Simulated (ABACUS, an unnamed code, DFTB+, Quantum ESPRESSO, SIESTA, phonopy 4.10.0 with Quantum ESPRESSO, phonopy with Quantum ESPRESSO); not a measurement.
Below: the vibrational modes at Γ of BaV, space group Pm-3m.

Level of theory: DFT PBEsol, plane waves, GBRV ultrasoft pseudopotentials, in phonopy 4.10.0 with Quantum ESPRESSO 7.5. Run with X PBEsol, P GBRV ultrasoft, cutoff 40 Ry, smearing width 0.00735 Ry, 10×10×10 k-mesh, own relaxed cell on, 1×1×1 supercell, displacement 0.02 Å, n displaced cells 2. This run has no spin polarisation, although V can carry a moment.

No LO-TO term; unit eigenvectors of the mass-weighted matrix. Modes at Γ, with each element's share of the kinetic energy:

```
mode  frequency (cm⁻¹)  symmetry  Ba %  V %
   1               0.0       T1u    73   27
   2               0.0       T1u    73   27
   3               0.0       T1u    73   27
   4             159.2       T1u    27   73
   5             159.2       T1u    27   73
   6             159.2       T1u    27   73
```

Displacements in mode 4 (159.2 cm⁻¹), the largest set to 1:
```
Ba1  0.00  0.00 -0.37
V2   0.00  0.00  1.00
```

Describe the result.

The highest mode in this list at Γ, 159.2 cm⁻¹, is mostly motion of V (73 % of the kinetic energy). 2 atoms give 6 modes, of which three are translations at zero and 3 are optical. In the optical mode the centre of mass rests, so V takes the share M(Ba)/(M(V) + M(Ba)) = 73 % of the kinetic energy.

The run (Quantum ESPRESSO, forces on displaced supercells, PBEsol, BaV, 2 atoms, k-mesh 10×10×10, supercell 1×1×1) took 44 s on 2 threads of AMD EPYC 7B13 (Zen 3), shared host.

[Host names and launcher messages were left out of these logs when they were recorded.]

[Logs are printed without paths, hosts, clocks, repeated set-up lines and the standing remarks that a program may print on its own settings, such as how far it seeks lower states.]

[Hosts, paths, dates, database ids (printed as entryN), source tags and the programs' standing remarks are cut or masked in the printed files.]
